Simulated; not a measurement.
# Effective band structure of Zr8BrCl7 (Br on 12 % of the Cl sites, one arrangement), part 2 of 3

How much of the parent's band structure survives the second element in Zr8BrCl7 (Br on 12 % of the Cl sites, one arrangement)?

DFT, PBE, plane-wave PAW, default files, scalar-relativistic.

So far: Starting point; Relaxation.

The structure was built from a prototype and need not be the compound's stable phase.

### Step 3. Effective bands

The supercell folds the bands of 4 small cells together. Projecting each state on the small cell's wave vectors undoes that and gives the initial-state part of what angle-resolved photoemission maps, without matrix elements.

input.yaml

```yaml
crystal:
  lattice:
    - [-3.360608062, -5.8207439078, 0.0]
    - [-6.7212161241, 0.0, 0.0]
    - [0.0, 0.0, -9.6207368662]
  atoms:
    - { symbol: Zr, position: [0.1666666667, 0.6666666667, 0.6305372934] }
    - { symbol: Zr, position: [0.1666858867, 0.1666570567, 0.6313788137] }
    - { symbol: Zr, position: [0.6666570567, 0.6666858867, 0.6313788137] }
    - { symbol: Zr, position: [0.6666570567, 0.1666570567, 0.6313788137] }
    - { symbol: Zr, position: [0.3339637831, 0.3320724338, 0.3708651127] }
    - { symbol: Zr, position: [0.3339637831, 0.8339637831, 0.3708651127] }
    - { symbol: Zr, position: [0.8333333333, 0.3333333333, 0.3714338026] }
    - { symbol: Zr, position: [0.8320724338, 0.8339637831, 0.3708651127] }
    - { symbol: Br, position: [0.1666666667, 0.6666666667, 0.1652341755] }
    - { symbol: Cl, position: [0.1665153036, 0.1667423482, 0.1853904516] }
    - { symbol: Cl, position: [0.6667423482, 0.6665153036, 0.1853904516] }
    - { symbol: Cl, position: [0.6667423482, 0.1667423482, 0.1853904516] }
    - { symbol: Cl, position: [0.3332549399, 0.3334901202, 0.8173244594] }
    - { symbol: Cl, position: [0.3332549399, 0.8332549399, 0.8173244594] }
    - { symbol: Cl, position: [0.8333333333, 0.3333333333, 0.8179182166] }
    - { symbol: Cl, position: [0.8334901202, 0.8332549399, 0.8173244594] }
kpoints:
  mp_grid: { grid: [6, 6, 4] }
scf:
  occupations: { method: fermi_dirac, width: 0.05 }
  n_extra_bands: 19
hamiltonian:
  xc: pbe
  pseudopotentials: { kind: paw }
output:
  forces: true
  stress: true
  efg: { contact_densities: true }
  dos:
    projected: true
    de: 0.05
    e_range: [-30, 12]
    method: { smearing: { sigma: 0.1, scheme: gaussian } }
  eigenstates:
    kpoints:
      - [0.0, 0.0, 0.0]
      - [-0.1, -0.1, 0.0]
      - [-0.2, -0.2, 0.0]
      - [-0.3, -0.3, 0.0]
      - [-0.4, -0.4, 0.0]
      - [-0.5, -0.5, 0.0]
      # [... 36 more points ...]
      - [-0.27777667, 0.27777833, -0.5]
      - [-0.333332, 0.333334, -0.5]
    e_range: [-9.0, 4.0]
    unfold: { supercell_matrix: [[-2, -2, 0], [-2, 0, 0], [0, 0, -1]] }
```

The run is started by

```bash
$ dft run input.yaml --threads 4 --pin off --max-ram 12288MiB --backend cpu --events-out ev --progress --plain --runs-dir out
```

Numbers of over 12 decimals in the logs are rounded to 6 here.

The log of the run:

```text
[...]
Zr: output.efg is read without spin–orbit coupling, which moves field gradients at and beside such atoms by some per cent and up to a factor of two; PAW files take it under magnetization.noncollinear and magnetization.spin_orbit
[...]
Crystal: 16 atoms, lattice volume = 376.387 Å³
Basis set: ecut = 420 eV, 7425 PW (Γ), exchange–correlation on 90×90×144 points (8 copies of the dense FFT grid, shifted against one another)
Bands: 95, of which v1, the nominal top of the filled ones, is band 76 counted from 1 (75 counted from 0)
Symmetry: 6 space group operations
[...]
k-points: 24 of 144 (time reversal used)
[...]
SCF iter   1: F=—  HF=-43829.726868 eV  |F-HF|=—  |Δ(HF+E_count)|=         —  Δρ=3.64e-3  dr2=1.07e-1  ethr=1.77e-3  ⟨swp⟩=6.6  Hψ=9352  notcnv=0  defer=29
[...]
SCF iter   7: F=-43829.726884 eV  HF=-43829.726884 eV  |F-HF|=3.97e-8  |Δ(HF+E_count)|=   2.74e-7  Δρ=4.09e-6  dr2=8.35e-8  ethr=6.58e-11  ⟨swp⟩=12.5  Hψ=10849  notcnv=0
SCF 1 converged in 7 iterations: F = -43829.726884 eV  dr2 = 8.35e-8
[...]
NSCF: frozen V_eff on 44 k-points
SCF converged after 7 iterations
Free energy (F): -43829.726884 eV
[...]
Internal energy: -43829.642914 eV  (E = F + TS)
E sigma→0 (E₀):  -43829.684899 eV
Entropy (-TS):   -0.083970 eV (-5.248 meV/atom)
Fermi energy:    9.616681 eV
[...]
--- Forces (eV/Å), atoms counted from 1 ---
  atom   1  Zr     0.00000000     0.00000000     0.00433233
  atom   2  Zr    -0.00000000     0.00092504    -0.00011456
  atom   3  Zr     0.00080111    -0.00046252    -0.00011456
  atom   4  Zr    -0.00080111    -0.00046252    -0.00011456
  atom   5  Zr    -0.00256386     0.00148024    -0.00473028
  atom   6  Zr     0.00256386     0.00148024    -0.00473028
  atom   7  Zr    -0.00000000    -0.00000000    -0.00172669
  atom   8  Zr     0.00000000    -0.00296049    -0.00473028
  atom   9  Br    -0.00000000    -0.00000000     0.00101288
  atom  10  Cl     0.00000000    -0.00486920     0.00364131
  atom  11  Cl    -0.00421685     0.00243460     0.00364131
  atom  12  Cl     0.00421685     0.00243460     0.00364131
  atom  13  Cl     0.00164804    -0.00095150     0.00000030
  atom  14  Cl    -0.00164804    -0.00095150     0.00000030
  atom  15  Cl     0.00000000     0.00000000     0.00000489
  atom  16  Cl    -0.00000000     0.00190299     0.00000030
  max |Σ_I F_I| component: 1.37e-5 eV/Å
--- Stress (GPa, compression-positive) ---
        0.315545       0.000000      -0.000000
        0.000000       0.315545      -0.000000
       -0.000000      -0.000000       0.793830
  P = ⅓ Tr σ = 0.4750 GPa (4.750 kbar)
--- PAW observables at the nuclei: V_zz in 10²¹ V/m², potentials from the cell's mean, atoms counted from 1 ---
  atom   1  Zr V_zz =    -3.993390   η = 0.0000   by run symmetry: allowed
            electrostatic potential = -5922.895923 V   contact ρ = 490522.868233 e/Å³
  atom   2  Zr V_zz =    -4.346878   η = 0.0110   by run symmetry: allowed
            electrostatic potential = -5922.905146 V   contact ρ = 490522.919402 e/Å³
  atom   3  Zr V_zz =    -4.346878   η = 0.0110   by run symmetry: allowed
            electrostatic potential = -5922.905146 V   contact ρ = 490522.919400 e/Å³
  atom   4  Zr V_zz =    -4.346878   η = 0.0110   by run symmetry: allowed
            electrostatic potential = -5922.905146 V   contact ρ = 490522.919400 e/Å³
  atom   5  Zr V_zz =    -4.260671   η = 0.0646   by run symmetry: allowed
            electrostatic potential = -5922.929291 V   contact ρ = 490523.320753 e/Å³
  atom   6  Zr V_zz =    -4.260671   η = 0.0646   by run symmetry: allowed
            electrostatic potential = -5922.929291 V   contact ρ = 490523.320753 e/Å³
  atom   7  Zr V_zz =    -4.485138   η = 0.0000   by run symmetry: allowed
            electrostatic potential = -5922.910248 V   contact ρ = 490522.937873 e/Å³
  atom   8  Zr V_zz =    -4.260671   η = 0.0646   by run symmetry: allowed
            electrostatic potential = -5922.929291 V   contact ρ = 490523.320752 e/Å³
  atom   9  Br V_zz =    +8.025596   η = 0.0000   by run symmetry: allowed
            electrostatic potential = -4909.607574 V   contact ρ = 293243.515317 e/Å³
  atom  10  Cl V_zz =    +1.434353   η = 0.2866   by run symmetry: allowed
            electrostatic potential = -1777.907016 V   contact ρ = 24095.994881 e/Å³
  atom  11  Cl V_zz =    +1.434353   η = 0.2866   by run symmetry: allowed
            electrostatic potential = -1777.907016 V   contact ρ = 24095.994881 e/Å³
  atom  12  Cl V_zz =    +1.434353   η = 0.2866   by run symmetry: allowed
            electrostatic potential = -1777.907016 V   contact ρ = 24095.994881 e/Å³
  atom  13  Cl V_zz =    +1.468187   η = 0.0219   by run symmetry: allowed
            electrostatic potential = -1777.906195 V   contact ρ = 24095.911570 e/Å³
  atom  14  Cl V_zz =    +1.468187   η = 0.0219   by run symmetry: allowed
            electrostatic potential = -1777.906195 V   contact ρ = 24095.911570 e/Å³
  atom  15  Cl V_zz =    +1.472179   η = 0.0000   by run symmetry: allowed
            electrostatic potential = -1777.915220 V   contact ρ = 24095.905993 e/Å³
  atom  16  Cl V_zz =    +1.468187   η = 0.0219   by run symmetry: allowed
            electrostatic potential = -1777.906195 V   contact ρ = 24095.911570 e/Å³
--- Band table (eV; the first three rows and the last of 24) ---
  k-point 0: bands = [... 72 lower, 8.4453, 8.4453, 8.4699, 10.2736, 10.3565, 10.3565, 10.3632, 10.3633, ... 15 higher]
  k-point 1: bands = [... 72 lower, 8.4481, 8.4481, 8.4682, 10.2923, 10.3558, 10.3558, 10.3589, 10.3612, ... 15 higher]
  k-point 2: bands = [... 72 lower, 8.4447, 8.4447, 8.4609, 10.3111, 10.3520, 10.3520, 10.3546, 10.3624, ... 15 higher]
  k-point 23: bands = [... 72 lower, 8.8925, 9.1421, 9.1502, 9.1507, 9.5456, 9.5672, 9.5685, 10.4983, ... 15 higher]
```

It took 2.7 min on 4 threads of Intel Xeon at 2.50GHz (Skylake/Cascade Lake), shared host; peak memory 2 GiB; 7.3 min of CPU time.

This step gave:

| Item | Value |
| --- | --- |
| pressure | 0.4750 GPa |
| zero of energy | Fermi level |
| share of occupied states in no projected shell | 0.0073 of the occupied states in the window |
| DOS at the Fermi level | 10.64 states/eV/cell |

A(k,E), total over k along the path and E. Zero: Fermi level.

Values in eV⁻¹, 12 rows by 16 columns, each cell a mean:
```
1.86 1.59 1.37 0.28 0.33 0.37 1.22 1.44 1.67 1.84 1.84 1.68 1.92 0.41 0.44 0.56
1.66 1.96 1.08 0.98 0.92 0.71 0.63 1.04 1.83 1.62 1.62 2.03 1.18 0.97 1.00 0.90
2.97 1.52 0.93 0.89 1.02 1.29 1.39 1.11 2.06 3.02 3.03 1.87 0.90 0.90 0.91 1.12
0.43 1.24 1.01 0.49 0.83 1.56 1.57 1.94 1.09 0.41 0.37 0.91 1.20 0.51 0.59 1.46
0.97 1.01 1.68 2.18 1.95 1.23 1.28 1.08 0.96 0.97 1.04 1.13 1.44 2.17 2.17 1.34
1.08 0.87 0.47 0.36 0.23 0.18 0.21 0.45 0.89 1.10 1.12 0.88 0.62 0.37 0.26 0.18
2.15 0.99 0.52 0.40 0.25 0.16 0.18 0.38 1.14 2.24 2.24 1.21 0.59 0.41 0.30 0.17
1.58 1.91 1.65 1.73 1.20 0.65 0.87 1.63 2.05 1.49 1.41 1.98 1.64 1.75 1.44 0.67
0.83 1.91 1.96 1.71 2.41 2.90 2.89 2.64 1.59 0.78 0.49 1.41 2.12 1.67 2.12 2.88
1.07 0.96 1.56 1.54 1.70 2.00 1.78 1.15 0.98 1.10 1.46 1.15 1.40 1.56 1.62 1.99
0.20 0.12 0.19 0.50 0.34 0.20 0.19 0.13 0.13 0.20 0.16 0.12 0.16 0.48 0.42 0.21
0.05 0.05 0.06 0.08 0.07 0.07 0.06 0.05 0.05 0.05 0.05 0.05 0.06 0.08 0.08 0.07
```
Columns: k along the path (Å⁻¹) from 0 to 4.98 (not evenly spaced); rows upwards: E (eV) from -8.7 to 2.90.

Peaks of A(k,E) at the labelled points: for each region the eleven nearest the zero at most, each over 6 % of that point's highest, and the highest may be left out; weight and spread sum the levels within three half widths or 0.3 eV, so near peaks share levels. Peaks of the spectral function, the first 40 of 41 rows:

```csv
point,weight on,E (eV),A (1/eV),weight near the peak,rms spread of levels (eV)
Γ,total,-6.54,1.731,1.007,0.017
Γ,total,-5.74,1.676,0.942,0.026
Γ,total,-3.82,3.71,3.941,0.323
Γ,total,-3.28,2.941,3.476,0.268
Γ,total,-2.56,1.924,0.993,0
Γ,total,-1.36,1.759,1.003,0.035
Γ,total,0.74,5.631,4.989,0.16
Γ,total,2.82,3.926,3.965,0.196
M,total,-6.66,3.164,1.998,0.04
M,total,-5.34,2.863,1.991,0.187
M,total,-4.42,2.664,2.145,0.195
M,total,-3.28,0.481,0.175,0.022
M,total,-1.66,2.175,2.999,0.227
M,total,-1.24,3.19,2.999,0.227
M,total,0.74,1.752,1.004,0.016
M,total,1.54,1.739,1.002,0.028
K,total,-5.8,4.556,4.548,0.269
K,total,-5.22,3.038,3.967,0.35
K,total,-1.34,1.91,1.008,0.048
K,total,-0.7,3.382,2,0.008
K,total,0.92,3.232,1.996,0.018
A,total,-6.18,2.632,1.972,0.103
A,total,-3.82,3.68,3.957,0.328
A,total,-3.28,2.895,3.478,0.27
A,total,-2.16,1.983,1.971,0.245
A,total,-1.68,1.91,1.992,0.251
A,total,0.76,5.881,4.99,0.143
A,total,2.82,3.999,3.996,0.2
L,total,-6.66,2.773,2.009,0.1
L,total,-5.36,2.334,1.978,0.219
L,total,-4.42,2.789,2.154,0.178
L,total,-3.28,0.477,0.174,0.062
L,total,-1.4,2.942,2.998,0.197
L,total,0.74,1.741,1.003,0.015
L,total,1.58,1.724,1.002,0.029
H,total,-6,4.317,3.903,0.152
H,total,-5.8,4.458,4.532,0.259
H,total,-5.22,2.944,3.95,0.355
H,total,-1.34,1.939,1.006,0.043
H,total,-0.72,3.392,2,0.01
```

The DOS has structure finer than the step of the table below, so its rows give means over 1 eV, whole bins alone (the curve runs from -29.3 to 2.62 eV). Peaks (eV: height): total -27.4: 61.6, -27.0: 98.6, -16.6: 34.0, -5.4: 31.5; Cl 3p -6.3: 15.6, -5.4: 25.1, -4.5: 13.4; Zr 4d -1.4: 16.2, -1.1: 16.5, -0.8: 15.9, 1.0: 12.9; Br 4p -6.3: 1.28, -4.8: 5.51, -4.2: 2.45, -3.6: 3.06; Zr 5s -17.0: 1.23, -5.6: 1.45, -2.1: 3.27, 0.0: 0.586.

* holds the states left over by the projection beside any projected weight of its own. DOS against E, zero at the Fermi level; means over each step; 7 of 9 lines; values in states/eV/cell:

```csv
E (eV),total,Cl 3p,Zr 4d,Br 4p,Zr 5s,Zr 5p*,Cl 3s
-28,3.11,0.0189,0.0223,0.00198,0.0199,0,0.0138
-27,44.9,0.171,0.243,0.0220,0.180,0,0.0812
-26,0,0,0,0,0,0,0
-25,0,0,0,0,0,0,0
-24,0,0,0,0,0,0,0
-23,0,0,0,0,0,0,0
-22,0,0,0,0,0,0,0
-21,0,0,0,0,0,0,0
-20,0,0,0,0,0,0,0
-19,0,0,0,0,0,0,0
-18,0,0,0,0,0,0,0
-17,11.9,0.0466,0.528,0.00859,0.609,0.137,10.4
-16,4.11,0.0141,0.248,0.00220,0.0818,0.0334,2.11
-15,0,0,0,0,0,0,0
-14,0,0,0,0,0,0,0
-13,0,0,0,0,0,0,0
-12,0,0,0,0,0,0,0
-11,0,0,0,0,0,0,0
-10,0,0,0,0,0,0,0
-9,0,0,0,0,0,0,0
-8,0,0,0,0,0,0,0
-7,2.09,1.60,0.230,0.122,0.105,0.0237,0.00282
-6,15.7,12.0,1.65,0.823,0.939,0.189,0.135
-5,19.3,14.2,2.26,1.65,0.611,0.242,0.241
-4,9.72,6.76,1.13,1.62,0.100,0.0854,0.0179
-3,1.20,0.401,0.148,0.621,0.0182,0.0109,0.00210
-2,6.41,0.952,2.93,0.191,1.98,0.315,0.0344
-1,15.0,0.993,12.5,0.164,0.688,0.563,0.0445
0,6.96,0.167,6.23,0.0300,0.267,0.247,0.0198
1,12.6,0.750,10.9,0.131,0.225,0.519,0.00984
2,6.57,0.510,5.52,0.0948,0.107,0.281,0.0473
```

Simulated valence spectra by photon energy, shown to 13 eV, since a deeper line would dwarf them at some energies; the 100 % can be that line's tail at the edge; this run's widths, added to any smearing of the DOS itself: Gaussian 0.2 eV, Lorentzian 0.05 eV plus 0.03 an eV of depth. Table of intensity by binding energy, zero at the Fermi level; values in % of the maximum within 13 eV:

```csv
binding energy (eV),21.2 eV,60 eV,1486.7 eV,5414.7 eV
-1,0.589,0.381,0.822,1.10
0,25.1,7.64,21.6,16.8
1,99.7,32.4,86.6,67.6
2,20.4,13.1,26.3,41.0
3,3.44,3.16,5.44,7.78
4,31.5,36.9,44.8,51.7
5,51.1,63.5,71.7,80.2
6,45.2,58.9,61.8,65.8
7,5.39,7.08,7.73,8.67
8,0.978,1.40,1.91,2.82
9,0.459,0.767,1.31,2.33
10,0.273,0.578,1.19,2.39
11,0.184,0.531,1.26,2.74
12,-,0.571,1.49,3.41
```

Maxima picked by a test of local sharpness, so broad peaks and shoulders can be missing; peaks within 0.45 eV of a curve's cut are left out. Valence peaks, by row:

| photon energy (eV) | binding energy (eV) | height (% of the maximum within 13 eV) | main shell | its share (%) |
| --- | --- | --- | --- | --- |
| 21.2 | 6.2 | 48.58 | Cl 3p | 68.98 |
| 21.2 | 5.35 | 74.47 | Cl 3p | 71.82 |
| 21.2 | 4.45 | 48.21 | Cl 3p | 64.61 |
| 21.2 | 3.55 | 18.09 | Br 4p | 39.57 |
| 21.2 | 1.05 | 100 | Zr 4d | 95.8 |
| 21.2 | 0.9 | 99.93 | Zr 4d | 96.27 |
| 21.2 | 0.1 | 34.93 | Zr 4d | 97.94 |
| 60 | 27.15 | 159.4 | Zr 4p | 99.18 |
| 60 | 16.65 | 52.03 | Cl 3s | 93.96 |
| 60 | 6.2 | 63.03 | Cl 3p | 90.63 |
| 60 | 5.35 | 100 | Cl 3p | 91.17 |
| 60 | 4.45 | 59.42 | Cl 3p | 89.37 |
| 60 | 1.35 | 31.34 | Zr 4d | 75.1 |
| 60 | 1.05 | 32.8 | Zr 4d | 78.18 |
| 60 | 0.1 | 10.52 | Zr 4d | 87.07 |
| 1487 | 27.15 | 651.9 | Zr 4p | 99.61 |
| 1487 | 16.65 | 128.8 | Cl 3s | 90.99 |
| 1487 | 6.2 | 66.06 | Cl 3p | 68.36 |
| 1487 | 5.35 | 100 | Cl 3p | 72.06 |
| 1487 | 4.85 | 71.2 | Cl 3p | 51.18 |
| 1487 | 3.55 | 30.67 | Br 4p | 57.89 |
| 1487 | 1.35 | 81.86 | Zr 4d | 87.28 |
| 1487 | 1.05 | 87.15 | Zr 4d | 89.31 |
| 1487 | 0.1 | 29.87 | Zr 4d | 93.05 |
| 5415 | 27.15 | 1545 | Zr 4p | 99.73 |
| 5415 | 16.65 | 305.7 | Cl 3s | 89.95 |
| 5415 | 6.2 | 69.63 | Cl 3p | 52.51 |
| 5415 | 5.35 | 100 | Cl 3p | 58.34 |
| 5415 | 4.8 | 90.4 | Br 4p | 49.31 |
| 5415 | 3.5 | 46.57 | Br 4p | 76.69 |
| 5415 | 1.35 | 68.03 | Zr 4d | 69.8 |
| 5415 | 1.05 | 68.56 | Zr 4d | 75.46 |
| 5415 | 0.1 | 22.82 | Zr 4d | 80.97 |

Shapes are the site's partial DOS without matrix elements, which overweights lines from ligand s bands. Intensity against emission energy less the core level's binding energy, zero at the Fermi level; read off at these points; 7 of 11 lines; values in % of the unpolarised maximum:

| emission energy less the core level's binding energy (eV) | Zr L-beta2 | Br K-beta valence | Br K-beta valence, E along x | Br K-beta valence, E along y | Br K-beta valence, E along z | Br L3-N1 | Cl K-beta |
| --- | --- | --- | --- | --- | --- | --- | --- |
| -29.0 | 0.620 | 0.677 | 0.620 | 0.620 | 0.790 | 0.556 | 0.194 |
| -28.0 | 1.13 | 0.887 | 0.794 | 0.794 | 1.07 | 0.808 | 0.464 |
| -27.0 | 1.40 | 1.00 | 0.900 | 0.900 | 1.20 | 0.999 | 0.672 |
| -26.0 | 0.919 | 0.903 | 0.837 | 0.837 | 1.03 | 0.929 | 0.320 |
| -25.0 | 0.591 | 0.808 | 0.771 | 0.771 | 0.880 | 1.00 | 0.186 |
| -24.0 | 0.486 | 0.791 | 0.770 | 0.770 | 0.834 | 1.22 | 0.158 |
| -23.0 | 0.474 | 0.827 | 0.813 | 0.813 | 0.853 | 1.57 | 0.156 |
| -22.0 | 0.513 | 0.896 | 0.888 | 0.888 | 0.912 | 2.14 | 0.166 |
| -21.0 | 0.603 | 0.995 | 0.991 | 0.991 | 1.00 | 3.09 | 0.183 |
| -20.0 | 0.778 | 1.13 | 1.13 | 1.13 | 1.13 | 4.89 | 0.208 |
| -19.0 | 1.15 | 1.31 | 1.32 | 1.32 | 1.29 | 8.85 | 0.245 |
| -18.0 | 2.13 | 1.56 | 1.59 | 1.59 | 1.51 | 20.2 | 0.318 |
| -17.0 | 4.07 | 1.88 | 1.92 | 1.92 | 1.79 | 58.0 | 0.505 |
| -16.0 | 3.93 | 2.15 | 2.17 | 2.17 | 2.11 | 98.7 | 0.517 |
| -15.0 | 2.22 | 2.45 | 2.44 | 2.44 | 2.46 | 43.1 | 0.486 |
| -14.0 | 1.54 | 2.91 | 2.90 | 2.90 | 2.95 | 15.2 | 0.570 |
| -13.0 | 1.42 | 3.61 | 3.58 | 3.58 | 3.67 | 7.28 | 0.720 |
| -12.0 | 1.55 | 4.64 | 4.60 | 4.60 | 4.72 | 4.25 | 0.954 |
| -11.0 | 1.87 | 6.23 | 6.17 | 6.17 | 6.33 | 2.81 | 1.34 |
| -10.0 | 2.45 | 8.82 | 8.76 | 8.76 | 8.95 | 2.03 | 2.02 |
| -9.0 | 3.55 | 13.5 | 13.5 | 13.5 | 13.6 | 1.60 | 3.46 |
| -8.0 | 6.04 | 22.9 | 23.0 | 23.0 | 22.7 | 1.43 | 7.69 |
| -7.0 | 12.7 | 41.8 | 41.5 | 41.5 | 42.3 | 1.77 | 30.7 |
| -6.0 | 23.3 | 68.5 | 63.1 | 63.1 | 79.2 | 3.11 | 84.3 |
| -5.0 | 28.4 | 93.7 | 83.5 | 83.5 | 114 | 4.54 | 93.8 |
| -4.4 | 27.3 | 100.0 | 97.0 | 97.0 | 106 | 3.65 | 72.1 |
| -4.0 | 26.1 | 97.2 | 101 | 101 | 89.0 | 2.55 | 53.3 |
| -3.0 | 30.4 | 70.6 | 80.7 | 80.7 | 50.6 | 1.26 | 15.7 |
| -2.0 | 65.8 | 42.8 | 46.9 | 46.9 | 34.7 | 1.20 | 10.9 |
| -1.0 | 99.6 | 26.9 | 27.8 | 27.8 | 25.1 | 1.13 | 8.92 |
| 0.0 | 58.8 | 16.4 | 16.7 | 16.7 | 15.8 | 0.695 | 3.40 |
| 1.0 | 22.1 | 10.2 | 10.4 | 10.4 | 9.66 | 0.406 | 1.48 |

The broadened DOS, unweighted empty DOS by E, zero at the Fermi level; read off at these points:

E (eV), broadened DOS, unweighted empty DOS (states/eV/cell) and a bar:
```
    -0.93        0.0 
    -0.82        0.0 
    -0.72        0.0 
    -0.62        0.0 
    -0.53        0.1 
    -0.42        0.3 #
    -0.33        0.7 ##
    -0.23        1.5 ###
    -0.12        2.8 ######
    -0.03        4.4 ##########
     0.07        5.9 #############
     0.17        7.0 ################
     0.28        7.9 ##################
     0.38        8.5 ###################
     0.47        9.3 #####################
     0.57       10.2 #######################
     0.68       11.1 #########################
     0.78       12.0 ###########################
     0.88       12.7 #############################
     0.97       13.2 ##############################
     1.07       13.3 ##############################
     1.18       13.1 #############################
     1.27       12.4 ############################
     1.38       11.4 ##########################
     1.48       10.1 #######################
     1.57        8.6 ###################
     1.68        7.3 ################
     1.77        6.4 ##############
     1.88        5.9 #############
     1.98        5.9 #############
```

The spectra weight each projected shell by its atomic cross section (Dirac–Hartree–Slater) and angular factor, for unpolarised light with the analyser at 45° from the beam. Broadening, on top of any smearing of the DOS itself: a Gaussian of 0.2 eV and a Lorentzian of 0.05 eV plus 0.03 times the binding energy (full widths), Fermi edge at 20 K. Curves are cut 10 eV under the photon energy, above any shell that the free atom's threshold puts out of reach, or at the lower edge of the window: 11.2 eV at 21.2 eV, 29.3 eV at 60 eV, 29.3 eV at 1486.7 eV and 29.3 eV at 5414.7 eV. A star in tables and legends marks shells that hold the states left over by the projection (0.7 % of the filled ones), a stand-in for orbitals that the files don't project on. Dipole terms alone, which is rough above 3 keV; no background, satellites or final-state effects.

Share of each shell in the spectrum's area (%), by photon energy:

```
shell  21.2 eV  60 eV  1486.7 eV  5414.7 eV
Zr 4p      0.0   44.5       66.6       75.8
Zr 4d     56.8    8.3        9.2        2.9
Br 4s      0.0    0.7        1.4        2.5
Br 4p      6.0    1.6        2.9        2.7
Cl 3s      0.0   11.0        9.6       10.8
Cl 3p     37.0   33.2        9.5        3.7
```

Cross sections used, in Mb an electron:

```
shell  21.2 eV  60 eV  1486.7 eV  5414.7 eV
Zr 4p        -   0.21     0.0024     1.1e-4
Zr 4d      5.5  0.081     5.6e-4     6.9e-6
Br 4s        -  0.093     0.0013     9.5e-5
Br 4p      3.2  0.057     8.7e-4     3.2e-5
Cl 3s        -   0.20     0.0012     5.8e-5
Cl 3p      2.7   0.18     3.8e-4     5.6e-6
```

(Continued in part 3 of 3.)

[Logs are printed without paths, hosts, clocks, repeated set-up lines and the standing remarks that a program may print on its own settings, such as how far it seeks lower states.]

[Hosts, paths, dates, database ids (printed as entryN), source tags and the programs' standing remarks are cut or masked in the printed files.]

[Maps of the electrostatic potential energy from the program leave out the sawtooth potential of an applied field or a dipole correction, so their vacuum need not be flat; work functions include it.]
